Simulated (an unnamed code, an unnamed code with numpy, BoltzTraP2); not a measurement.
## Na3SeBr (invented, antiperovskite type): Seebeck coefficient, 300 K against p-type doping, fitted and tested on a withheld row

System: Na3SeBr (invented, antiperovskite type), 1 Br, 1 Se and 3 Na in the cell, space group Pm-3m. Cell as run: a = 5.282, b = 5.282, c = 5.282 Å, angles 90.0, 90.0, 90.0°, 5 atoms. From the study “Band extrema and thermoelectric coefficients of Na3SeBr (invented, antiperovskite type)”.

Method: DFT LDA, scalar-relativistic, plane waves, PAW (unnamed code). Settings shared by all rows: cutoff 420 eV. The valence top is 3-fold degenerate, so holes have several branches whose masses depend on direction. Spin–orbit coupling, left out here, would split a branch off, which lowers the hole density of states and the p-type Seebeck coefficient. Semilocal functionals usually give gaps that are too small, and light masses that are too light along with them. Spin–orbit coupling is left out, which can shift and split bands of the heavier elements. The structure was built on a prototype and is not known to exist; its stability against other structures was not tested.

Boltzmann transport in rigid bands with a constant relaxation time, without phonon drag. Mean of the diagonal.

The table, with one value held back:

```csv
p-type doping (cm⁻³),"Seebeck coefficient, 300 K (μV/K)"
1.000e17,923.0
1.000e18,724.7
3.000e18,630.1
1.000e19,526.6
3.000e19,432.7
1.000e20,331.5
3.000e20,?
1.000e21,163.0
```

Q: Fit the rows given and predict the Seebeck coefficient, 300 K at p-type doping = 3.000e20 cm⁻³.

**Law.** For a non-degenerate semiconductor the Seebeck coefficient moves by (k/e) ln 10 = 198 μV/K for each decade of carriers, a straight line in log10 n. Only rows with |S| over 200 μV/K (a picked bound, near the onset of degeneracy) and past any maximum of |S| are used. In symbols, S = c0 + c1 log10 n, with Seebeck coefficient, 300 K in μV/K.

**Fit.** Least squares on 6 rows: the means are 18.659 for log10 n and 594.767 for the value; the sums about the means are Sxx = 5.80337 and Sxy = -1145.45. So c1 = Sxy/Sxx = -197.377 and c0 = 594.767 − c1 × 18.659 = 4277.62.

```csv
p-type doping (cm⁻³),log10 n,computed,fit,computed − fit
1.000e17,17,923.0,922.21,0.79
1.000e18,18,724.7,724.83,-0.13
3.000e18,18.477,630.1,630.69,-0.59
1.000e19,19,526.6,527.46,-0.86
3.000e19,19.477,432.7,433.31,-0.61
1.000e20,20,331.5,330.08,1.42
```

The slope is -197 μV/K a decade, 99 % of the non-degenerate 198.

**Prediction.** At p-type doping = 3.000e20 cm⁻³, log10 n = 20.477, so the law predicts 235.93 μV/K. The computed value is 244.1 μV/K, 8.17 above the prediction (3.5 % of it). The row lies beyond the fitted rows, so this is an extrapolation. The miss is 9.9 times the rms residual of the fit, 0.83.

Measured cost of this study's runs, whether or not they are used above (unnamed code, LDA, Na3SeBr, 5 atoms, cutoff 420 eV), all on 4 threads of Arm Neoverse V2, shared host:

| run | k-mesh | dense mesh | runs | wall time |
| --- | --- | --- | --- | --- |
| SCF | 4×4×4 | – | 1 | 1.1 s |
| cell relaxation | 6×6×6 | – | 3 | 2.7 to 14 s each |
| SCF | 6×6×6 | – | 2 | 1.2 to 1.3 s each |
| SCF, dense-mesh levels and bands, from a saved state | 6×6×6 | 10×10×10 | 1 | 4.7 s |
| SCF and states at listed k-points, from a saved state | 6×6×6 | – | 1 | 8.4 s |

[Launcher and loader lines and one remark on files are left out of these logs.]

[Logs are printed without paths, hosts, clocks, repeated set-up lines and the standing remarks that a program may print on its own settings, such as how far it seeks lower states.]

[Hosts, paths, dates, database ids (printed as entryN), source tags and the programs' standing remarks are cut or masked in the printed files.]
